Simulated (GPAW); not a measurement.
# Collinear magnetic orders of 1 ML Co on Ta(110), 3 substrate layers with GPAW

Wanted: the moments of 1 ML Co on Ta(110), 3 substrate layers and the energy of each order that was tried.

Program: GPAW 26.7.0. Level of theory: PBE; plane waves with GPAW's PAW setups, scalar-relativistic. Results are calculated unless marked as measured.

## 1. Starting point

The cell holds 4 atoms: 3 Ta and 1 Co. Cell: a = 2.860 Å, b = 2.860 Å, c = 20.781 Å, α = 90.0°, β = 90.0°, γ = 109.5°. pseudomorphic film on the substrate's lattice, hard-sphere layer spacings, unrelaxed, 14 A of vacuum. Vacuum lies along c.

## 2. Order 1, typed as ferro +

Parallel moments need no larger cell; this start tests for a ferromagnetic state only.

Contents of order1.py:

```python
import json
import numpy as np
from ase import Atoms
from ase.parallel import paropen, parprint
from gpaw import GPAW

atoms = Atoms(['Ta', 'Ta', 'Ta', 'Co'],
    cell=[[1.65128, -2.335263, 0.0],
         [1.65128, 2.335263, 0.0],
         [0.0, 0.0, 20.781436]],
    scaled_positions=[[0.0, 0.0, 0.336839],
         [0.5, 0.5, 0.449212],
         [0.0, 0.0, 0.561584],
         [0.5, 0.5, 0.663161]],
    pbc=True,
    magmoms=[0.0, 0.0, 0.0, 2.0])
atoms.calc = GPAW(mode={'name': 'pw', 'ecut': 500},
    xc='PBE',
    kpts={'size': (12, 12, 1), 'gamma': True},
    occupations={'name': 'fermi-dirac', 'width': 0.05},
    convergence={'density': 1e-05, 'energy': 1e-05},
    maxiter=250,
    symmetry={'tolerance': 1e-4},
    txt='order1.txt')
e = atoms.get_potential_energy(force_consistent=True)
res = {'free_energy': e, 'energy_sigma0': atoms.get_potential_energy(), 'fermi_energy': atoms.calc.get_fermi_level()}
res['moments'] = atoms.get_magnetic_moments().tolist()
res['total'] = atoms.get_magnetic_moment()
parprint('site moments (muB):', np.round(res['moments'], 3))
parprint(f"total moment: {res['total']:.3f} muB")
parprint(f'free energy: {e:.6f} eV')
atoms.calc.write('order1.gpw')
with paropen('results.json', 'w') as f:
    json.dump(res, f)
```

Launch:

```console
> OMP_NUM_THREADS=1 mpirun -n 4 gpaw python order1.py > order1.log
```

Numbers of over 12 decimals in the logs are rounded to 6 here.

The log of the run:

```text
site moments (muB): [-0.     0.004 -0.025  1.635]
total moment: 1.532 muB
free energy: -35.347853 eV

--- order1.txt ---
Input parameters:
  mode=PW(ecut=500),
  convergence={'density': 1e-05, 'energy': 1e-05},
  kpts=MonkhorstPack(size=(12, 12, 1), gamma=True),
  maxiter=250,
  occupations=Occupations(name='fermi-dirac', width=0.05),
  symmetry=Symmetry(tolerance=0.0001),
  xc=XC(name='PBE')

Diagonalizing LCAO Hamiltonian
Converting LCAO to pw mode

           Co

       Ta

           Ta

       Ta

Atoms  # Å, Bohr magnetons
|   | symbol |        x |        y |         z |    initial magnetic moments |
|---|--------|----------|----------|-----------|-----------------------------|
| 0 |     Ta | 0.000000 | 0.000000 |  6.999998 | ( 0.0000,  0.0000,  0.0000) |
| 1 |     Ta | 1.651280 | 0.000000 |  9.335270 | ( 0.0000,  0.0000,  0.0000) |
| 2 |     Ta | 0.000000 | 0.000000 | 11.670522 | ( 0.0000,  0.0000,  0.0000) |
| 3 |     Co | 1.651280 | 0.000000 | 13.781438 | ( 0.0000,  0.0000,  2.0000) |

Unit cell  # Å
| periodic |        x |         y |         z |   lengths |     angles |
|----------|----------|-----------|-----------|-----------|------------|
|      yes | 1.651280 | -2.335263 |  0.000000 |  2.860101 |  90.000000 |
|      yes | 1.651280 |  2.335263 |  0.000000 |  2.860101 |  90.000000 |
|      yes | 0.000000 |  0.000000 | 20.781436 | 20.781436 | 109.471231 |

Number of symmetries: 4

BZ-sampling:
  Number of BZ points: 144
  Number of IBZ points: 43

  Monkhorst-Pack size: [12, 12, 1]
  Monkhorst-Pack shift: [0.041667, 0.041667, 0.0]

K-points  # in reciprocal-cell coordinates
|     |                                coordinates |     weight |
|-----|--------------------------------------------|------------|
|   0 | ( -0.00000000,  -0.00000000,   0.00000000) | 0.00694444 |
|   1 | (  0.08333333,  -0.08333333,   0.00000000) | 0.01388889 |
|   2 | (  0.08333333,  -0.00000000,   0.00000000) | 0.02777778 |
|   3 | (  0.08333333,   0.08333333,   0.00000000) | 0.01388889 |
|   4 | (  0.16666667,  -0.16666667,   0.00000000) | 0.01388889 |
|   5 | (  0.16666667,  -0.08333333,   0.00000000) | 0.02777778 |
|   6 | (  0.16666667,  -0.00000000,   0.00000000) | 0.02777778 |
|   7 | (  0.16666667,   0.08333333,   0.00000000) | 0.02777778 |
|   8 | (  0.16666667,   0.16666667,   0.00000000) | 0.01388889 |
|   9 | (  0.25000000,  -0.25000000,   0.00000000) | 0.01388889 |
| ... |                                            |            |
|  42 | (  0.50000000,   0.50000000,   0.00000000) | 0.00694444 |

Plane wave coefficients: 4098
Cutoff: 500.0 eV

Spin-components: 2 (collinear spins)
Bands:           34
Projectors:      24
Spin-degeneracy: 1
Datatype:        complex128

Parallelization:
  kpt:    4
  domain: 1
  band:   1

Density:
  Valence electrons: 48.0
  Components: 2
  Grid points: [ 15  15 108]
  Charge: 0.0  # |e|

Potential:
  Grid points: [ 15  15 108]

species:
  Ta:
    name:    Tantalum
    Z:       73.0
    valence: 13
    core:    60
    charge:  0.0  # [|e|]
    compensation charges:
      type: gauss
      rc: 0.42  # [Å]
      lmax: 2
    cutoffs:
      filter: 2.36  # [Å]
      core: 3.45  # [Å]
    projectors
    | kind |    occ | energy [eV] | rcut [Å] |
    |------|--------|-------------|----------|
    |   5s |  2.000 |     -72.790 |    1.365 |
    |   6s |  2.000 |      -5.429 |    1.365 |
    |   5p |  6.000 |     -39.427 |    1.349 |
    |   6p |  0.000 |      -1.396 |    1.349 |
    |   5d |  3.000 |      -3.603 |    1.307 |
    |    d |        |      23.609 |    1.307 |

    Using partial waves for Ta as LCAO basis

  Co:
    name:    Cobalt
    Z:       27.0
    valence: 9
    core:    18
    charge:  0.0  # [|e|]
    compensation charges:
      type: gauss
      rc: 0.32  # [Å]
      lmax: 2
    cutoffs:
      filter: 1.87  # [Å]
      core: 2.55  # [Å]
    projectors
    | kind |    occ | energy [eV] | rcut [Å] |
    |------|--------|-------------|----------|
    |   4s |  2.000 |      -5.469 |    1.005 |
    |   4p |  0.000 |      -1.277 |    1.058 |
    |   3d |  7.000 |      -8.205 |    1.005 |
    |    s |        |      21.742 |    1.005 |
    |    p |        |      25.934 |    1.058 |
    |    d |        |      19.007 |    1.005 |

    Using partial waves for Co as LCAO basis

Reference energy: -1310420.034108  # eV

eigensolver:
  PPCG
  Converge bands: occupied
  niter=2

density mixing:
  MSR1-Mixer
  Pratt-step length: 0.05
  Maximum mixing coefficient: 0.75
  Old densities: 10
  SVD Regularization: 0.005
  Good broyden scale: 1.0
  Trust region scale: 1.0
  Backstep threshold: 4.0
  History deletion threshold: 6.0
  Fourier metric: weight=20.0, sigma=0.015

occupation numbers:
  Fermi-Dirac:
    width: 0.0500  # eV

poisson solver:
  ecut: 4000.0  # eV

xc functional:
  name: PBE with 2 nearest neighbor stencil

convergence criteria:
- Maximum integral of absolute [dens]ity change: 1e-05 electrons / valence electron
- Maximum [total energy] change in last 3 cyles: 1e-05 eV / valence electron
- Maximum integral of absolute [eigenst]ate change: 4e-08 eV^2 / valence electron
maximum number of iterations: 250

SCF iterations
|iter     |      energy | eigst |  dens |  magmom |
|---------|-------------|-------|-------|---------|
|iter:   1|       0s |  -37.388101 | +0.11 |       |  +2.0035|
|iter:   2|       6s |  -41.966129 | -0.76 | -0.90 |  +1.9438|
|iter:   3|      11s |  -36.374570 | -1.30 | -0.74 |  +1.9707|
|iter:   4|      16s |  -36.174407 | -1.53 | -1.14 |  +1.9417|
|iter:   5|      21s |  -35.735666 | -1.75 | -0.99 |  +1.8940|
|iter:   6|      26s |  -35.477370 | -1.97 | -1.25 |  +1.8527|
|iter:   7|      32s |  -35.384882 | -2.25 | -1.35 |  +1.8173|
|iter:   8|      37s |  -35.335224 | -2.17 | -1.42 |  +1.7635|
|iter:   9|      42s |  -35.306151 | -2.34 | -1.51 |  +1.6857|
|iter:  10|      47s |  -35.301943 | -2.43 | -1.66 |  +1.6154|
|iter:  11|      52s |  -35.306417 | -3.45 | -1.90 |  +1.5964|
|iter:  12|      57s |  -35.330638 | -3.00 | -2.02 |  +1.5454|
|iter:  13|      62s |  -35.324755 | -3.31 | -2.02 |  +1.5301|
|iter:  14|      67s |  -35.324577 | -3.91 | -2.27 |  +1.5160|
|iter:  15|      72s |  -35.325605 | -4.79 | -2.77 |  +1.5167|
|iter:  16|      77s |  -35.325984 | -4.49 | -2.71 |  +1.5205|
|iter:  17|      83s |  -35.326383 | -4.51 | -3.14 |  +1.5281|
|iter:  18|      88s |  -35.326223c| -4.97 | -3.04 |  +1.5302|
|iter:  19|      93s |  -35.326162c| -5.90 | -3.41 |  +1.5321|
|iter:  20|      99s |  -35.326167c| -6.24 | -3.72 |  +1.5319|
|iter:  21|     104s |  -35.326178c| -7.17 | -4.22 |  +1.5321|
|iter:  22|     109s |  -35.326165c| -7.54c| -4.16 |  +1.5320|
|iter:  23|     114s |  -35.326172c| -7.56c| -4.63 |  +1.5319|
|iter:  24|     119s |  -35.326165c| -7.65c| -4.28 |  +1.5319|
|iter:  25|     122s |  -35.326165c| -8.00c| -4.87 |  +1.5318|
|iter:  26|     124s |  -35.326166c| -8.40c| -5.32c|  +1.5317|

Converged in 26 steps
Energy contributions relative to reference atoms: (reference = -1310420.034108)

Energy contributions:
  Kinetic:          14.959058
  Coulomb:         -17.542074
  Zero:             -0.708491
  External:          0.000000
  Xc:              -32.012971
  Entropy:          -0.043374
  Spinorbit:         0.000000
  ----------------------------
  Free energy:     -35.347853
  Extrapolated:    -35.326166

dipole moment: (-23.737365, 0.000000, 0.070504)  # |e|*Ang

Total magnetic moment: (0.000000, 0.000000, 1.531665)

Local magnetic moments
|        x |        y |         z |
|----------|----------|-----------|
| 0.000000 | 0.000000 | -0.000071 |  # Ta   0
| 0.000000 | 0.000000 |  0.003896 |  # Ta   1
| 0.000000 | 0.000000 | -0.024766 |  # Ta   2
| 0.000000 | 0.000000 |  1.634726 |  # Co   3

Fermi level: 2.311
Eigenvalues  # (at kpt = [-0.000, -0.000, 0.000])
| band index |      eig [eV] | occ [0-1] |      eig [eV] | occ [0-1] |
|------------|---------------|-----------|---------------|-----------|
|          0 |       -65.088 |     1.000 |       -65.096 |     1.000 |
|        ... |               |           |               |           |
|         16 |        -0.214 |     1.000 |         0.727 |     1.000 |
|         17 |         0.285 |     1.000 |         1.155 |     1.000 |
|         18 |         0.481 |     1.000 |         1.659 |     1.000 |
|         19 |         0.613 |     1.000 |         1.663 |     1.000 |
|         20 |         0.660 |     1.000 |         1.741 |     1.000 |
|         21 |         0.907 |     1.000 |         1.913 |     1.000 |
|         22 |         1.554 |     1.000 |         2.290 |     0.604 |
|         23 |         1.927 |     1.000 |         2.518 |     0.016 |
|         24 |         2.472 |     0.039 |         2.518 |     0.016 |
|         25 |         2.675 |     0.001 |         2.667 |     0.001 |
|         26 |         2.788 |     0.000 |         3.058 |     0.000 |
|         27 |         3.413 |     0.000 |         3.390 |     0.000 |
|         28 |         3.678 |     0.000 |         3.717 |     0.000 |
|         29 |         5.472 |     0.000 |         5.499 |     0.000 |
|         30 |         5.649 |     0.000 |         5.650 |     0.000 |
|        ... |               |           |               |           |
|         33 |         6.170 |     0.000 |         6.147 |     0.000 |

No gap
No difference between direct/indirect transitions
```

Wall time 2.3 min (4 MPI ranks of Arm Neoverse V1, shared host); peak memory 1.1 GiB; 8.9 min of CPU time.

Spin moment in the augmentation sphere by atom:

| atom | spin moment in the augmentation sphere (μB) |
| --- | --- |
| Ta1 | 0.00 |
| Ta2 | 0.00 |
| Ta3 | -0.02 |
| Co4 | 1.63 |

Read from the output:

| Item | Value |
| --- | --- |
| magnetization | 1.532 μB |
| final state | ferromagnetic |

After 26 cycles the largest moment stands at 1.63 μB.

## 3. Order 2, typed as antiferro q=(1/2,1/2,0) +-

Reversing part of the moments tests the sign of the couplings between them.

This order needs a doubled cell of 8 atoms. Its mesh is chosen so that both cells sample the same points.

Contents of order2.py:

```python
import json
import numpy as np
from ase import Atoms
from ase.parallel import paropen, parprint
from gpaw import GPAW

atoms = Atoms(['Ta', 'Ta', 'Ta', 'Ta', 'Ta', 'Ta', 'Co', 'Co'],
    cell=[[3.30256, -4.670526, 0.0],
         [3.30256, 0.0, 0.0],
         [0.0, 0.0, 20.781436]],
    scaled_positions=[[0.0, 0.0, 0.336839],
         [0.5, 0.0, 0.336839],
         [0.0, 0.5, 0.449212],
         [0.5, 0.5, 0.449212],
         [0.0, 0.0, 0.561584],
         [0.5, 0.0, 0.561584],
         [0.0, 0.5, 0.663161],
         [0.5, 0.5, 0.663161]],
    pbc=True,
    magmoms=[0.0, 0.0, 0.0, 0.0, 0.0, 0.0, 2.0, -2.0])
atoms.calc = GPAW(mode={'name': 'pw', 'ecut': 500},
    xc='PBE',
    kpts={'size': (6, 12, 1), 'gamma': True},
    occupations={'name': 'fermi-dirac', 'width': 0.05},
    convergence={'density': 1e-05, 'energy': 1e-05},
    maxiter=250,
    symmetry={'tolerance': 1e-4},
    txt='order2.txt')
e = atoms.get_potential_energy(force_consistent=True)
res = {'free_energy': e, 'energy_sigma0': atoms.get_potential_energy(), 'fermi_energy': atoms.calc.get_fermi_level()}
res['moments'] = atoms.get_magnetic_moments().tolist()
res['total'] = atoms.get_magnetic_moment()
parprint('site moments (muB):', np.round(res['moments'], 3))
parprint(f"total moment: {res['total']:.3f} muB")
parprint(f'free energy: {e:.6f} eV')
atoms.calc.write('order2.gpw')
with paropen('results.json', 'w') as f:
    json.dump(res, f)
```

Launch:

```console
> OMP_NUM_THREADS=1 mpirun -n 4 gpaw python order2.py > order2.log
```

The log of the run:

```text
site moments (muB): [ 0.022 -0.022 -0.019  0.019 -0.115  0.115  1.46  -1.46 ]
total moment: -0.000 muB
free energy: -70.484421 eV

--- order2.txt ---
Input parameters:
  mode=PW(ecut=500),
  convergence={'density': 1e-05, 'energy': 1e-05},
  kpts=MonkhorstPack(size=(6, 12, 1), gamma=True),
  maxiter=250,
  occupations=Occupations(name='fermi-dirac', width=0.05),
  symmetry=Symmetry(tolerance=0.0001),
  xc=XC(name='PBE')

Diagonalizing LCAO Hamiltonian
Converting LCAO to pw mode

             Co
               Co
         Ta

           Ta
             Ta

               Ta
         Ta
           Ta

Atoms  # Å, Bohr magnetons
|   | symbol |        x |         y |         z |    initial magnetic moments |
|---|--------|----------|-----------|-----------|-----------------------------|
| 0 |     Ta | 0.000000 |  0.000000 |  6.999998 | ( 0.0000,  0.0000,  0.0000) |
| 1 |     Ta | 1.651280 | -2.335263 |  6.999998 | ( 0.0000,  0.0000,  0.0000) |
| 2 |     Ta | 1.651280 |  0.000000 |  9.335270 | ( 0.0000,  0.0000,  0.0000) |
| 3 |     Ta | 3.302560 | -2.335263 |  9.335270 | ( 0.0000,  0.0000,  0.0000) |
| 4 |     Ta | 0.000000 |  0.000000 | 11.670522 | ( 0.0000,  0.0000,  0.0000) |
| 5 |     Ta | 1.651280 | -2.335263 | 11.670522 | ( 0.0000,  0.0000,  0.0000) |
| 6 |     Co | 1.651280 |  0.000000 | 13.781438 | ( 0.0000,  0.0000,  2.0000) |
| 7 |     Co | 3.302560 | -2.335263 | 13.781438 | ( 0.0000,  0.0000, -2.0000) |

Unit cell  # Å
| periodic |        x |         y |         z |   lengths |    angles |
|----------|----------|-----------|-----------|-----------|-----------|
|      yes | 3.302560 | -4.670526 |  0.000000 |  5.720202 | 90.000000 |
|      yes | 3.302560 |  0.000000 |  0.000000 |  3.302560 | 90.000000 |
|      yes | 0.000000 |  0.000000 | 20.781436 | 20.781436 | 54.735615 |

Number of symmetries: 2

BZ-sampling:
  Number of BZ points: 72
  Number of IBZ points: 38

  Monkhorst-Pack size: [6, 12, 1]
  Monkhorst-Pack shift: [0.083333, 0.041667, 0.0]

Plane wave coefficients: 8182
Cutoff: 500.0 eV

Spin-components: 2 (collinear spins)
Bands:           62
Projectors:      48
Spin-degeneracy: 1
Datatype:        complex128

Parallelization:
  kpt:    4
  domain: 1
  band:   1

Density:
  Valence electrons: 96.0
  Components: 2
  Grid points: [ 30  18 108]
  Charge: 0.0  # |e|

Potential:
  Grid points: [ 30  18 108]

[... setups left out ...]
Reference energy: -2620840.068217  # eV

eigensolver:
  PPCG
  Converge bands: occupied
  niter=2

density mixing:
  MSR1-Mixer
  Pratt-step length: 0.05
  Maximum mixing coefficient: 0.75
  Old densities: 10
  SVD Regularization: 0.005
  Good broyden scale: 1.0
  Trust region scale: 1.0
  Backstep threshold: 4.0
  History deletion threshold: 6.0
  Fourier metric: weight=20.0, sigma=0.015

occupation numbers:
  Fermi-Dirac:
    width: 0.0500  # eV

poisson solver:
  ecut: 4000.0  # eV

xc functional:
  name: PBE with 2 nearest neighbor stencil

convergence criteria:
- Maximum integral of absolute [dens]ity change: 1e-05 electrons / valence electron
- Maximum [total energy] change in last 3 cyles: 1e-05 eV / valence electron
- Maximum integral of absolute [eigenst]ate change: 4e-08 eV^2 / valence electron
maximum number of iterations: 250

SCF iterations
|iter     |      energy | eigst |  dens |  magmom |
|---------|-------------|-------|-------|---------|
|iter:   1|       0s |  -74.757020 | +0.15 |       |  +0.0000|
|iter:   2|      24s |  -85.430656 | -0.35 | -0.90 |  +0.0000|
|iter:   3|      48s |  -72.500856 | -0.95 | -0.71 |  +0.0000|
|iter:   4|      72s |  -71.760936 | -1.28 | -1.10 |  -0.0000|
|iter:   5|      96s |  -71.226056 | -1.55 | -1.06 |  -0.0000|
|iter:   6|     120s |  -70.766077 | -1.97 | -1.23 |  +0.0000|
|iter:   7|     143s |  -70.583625 | -1.89 | -1.29 |  +0.0000|
|iter:   8|     168s |  -70.413840 | -1.80 | -1.38 |  -0.0000|
|iter:   9|     192s |  -70.375285 | -2.35 | -1.54 |  +0.0000|
|iter:  10|     215s |  -70.378549 | -2.29 | -1.67 |  -0.0000|
[... 18 iterations left out ...]
|iter:  29|     644s |  -70.432729c| -7.56c| -4.54 |  -0.0000|
|iter:  30|     667s |  -70.432726c| -7.73c| -4.81 |  +0.0000|
|iter:  31|     690s |  -70.432723c| -7.80c| -4.56 |  -0.0000|
|iter:  32|     701s |  -70.432717c| -7.70c| -4.56 |  +0.0000|
|iter:  33|     712s |  -70.432719c| -7.87c| -4.99 |  +0.0000|
|iter:  34|     735s |  -70.432719c| -6.98 | -4.87 |  -0.0000|
|iter:  35|     758s |  -70.432718c| -7.47c| -4.02 |  -0.0000|
|iter:  36|     780s |  -70.432715c| -7.26 | -4.60 |  +0.0000|
|iter:  37|     796s |  -70.432720c| -7.70c| -4.11 |  +0.0000|
|iter:  38|     807s |  -70.432716c| -7.79c| -5.15c|  -0.0000|

Converged in 38 steps
Energy contributions relative to reference atoms: (reference = -2620840.068217)

Energy contributions:
  Kinetic:          31.610676
  Coulomb:         -36.604986
  Zero:             -1.418750
  External:          0.000000
  Xc:              -63.967949
  Entropy:          -0.103411
  Spinorbit:         0.000000
  ----------------------------
  Free energy:     -70.484421
  Extrapolated:    -70.432716

dipole moment: (-91.920504, 62.851000, 0.130068)  # |e|*Ang

Total magnetic moment: (0.000000, 0.000000, -0.000003)

Local magnetic moments
|        x |        y |         z |
|----------|----------|-----------|
| 0.000000 | 0.000000 |  0.021597 |  # Ta   0
| 0.000000 | 0.000000 | -0.021598 |  # Ta   1
| 0.000000 | 0.000000 | -0.019115 |  # Ta   2
| 0.000000 | 0.000000 |  0.019115 |  # Ta   3
| 0.000000 | 0.000000 | -0.115350 |  # Ta   4
| 0.000000 | 0.000000 |  0.115350 |  # Ta   5
| 0.000000 | 0.000000 |  1.459728 |  # Co   6
| 0.000000 | 0.000000 | -1.459730 |  # Co   7

Fermi level: 2.280
Eigenvalues  # (at kpt = [0.000, -0.000, 0.000])
| band index |      eig [eV] | occ [0-1] |      eig [eV] | occ [0-1] |
|------------|---------------|-----------|---------------|-----------|
|          0 |       -65.116 |     1.000 |       -65.116 |     1.000 |
|        ... |               |           |               |           |
|         38 |         0.898 |     1.000 |         0.898 |     1.000 |
|         39 |         1.273 |     1.000 |         1.273 |     1.000 |
|         40 |         1.532 |     1.000 |         1.532 |     1.000 |
|         41 |         1.590 |     1.000 |         1.590 |     1.000 |
|         42 |         1.770 |     1.000 |         1.770 |     1.000 |
|         43 |         1.900 |     0.999 |         1.900 |     0.999 |
|         44 |         2.000 |     0.996 |         2.000 |     0.996 |
|         45 |         2.269 |     0.555 |         2.269 |     0.555 |
|         46 |         2.408 |     0.073 |         2.408 |     0.073 |
|         47 |         2.660 |     0.000 |         2.660 |     0.000 |
|         48 |         2.733 |     0.000 |         2.733 |     0.000 |
|         49 |         2.893 |     0.000 |         2.893 |     0.000 |
|         50 |         2.964 |     0.000 |         2.964 |     0.000 |
|         51 |         3.418 |     0.000 |         3.418 |     0.000 |
|         52 |         3.678 |     0.000 |         3.678 |     0.000 |
|         53 |         3.685 |     0.000 |         3.685 |     0.000 |
|        ... |               |           |               |           |
|         61 |         6.131 |     0.000 |         6.131 |     0.000 |

No gap
No difference between direct/indirect transitions
```

Wall time 14 min (4 MPI ranks); peak memory 2 GiB.

Spin moment in the augmentation sphere by atom:

```csv
atom,spin moment in the augmentation sphere (μB)
Ta1,0.02
Ta2,-0.02
Ta3,-0.02
Ta4,0.02
Ta5,-0.12
Ta6,0.12
Co7,1.46
Co8,-1.46
```

This step gave:

- magnetization: 0 μB
- final state: antiferromagnetic

It lies 106 meV a seeded atom over the first start, and its largest moment is 1.46 μB against 1.63 μB.

(Part 1 of 2 ends here.)

[Logs and program files are shortened in this print: banners, set-up blocks, solver, clock and traceback lines can be left out without a mark of their own.]

[Logs are printed without paths, hosts, clocks, repeated set-up lines and the standing remarks that a program may print on its own settings, such as how far it seeks lower states.]

[Hosts, paths, dates, database ids (printed as entryN), source tags and the programs' standing remarks are cut or masked in the printed files.]

[Where a cell is said to come from a database of computed structures, the database is the Materials Project.]
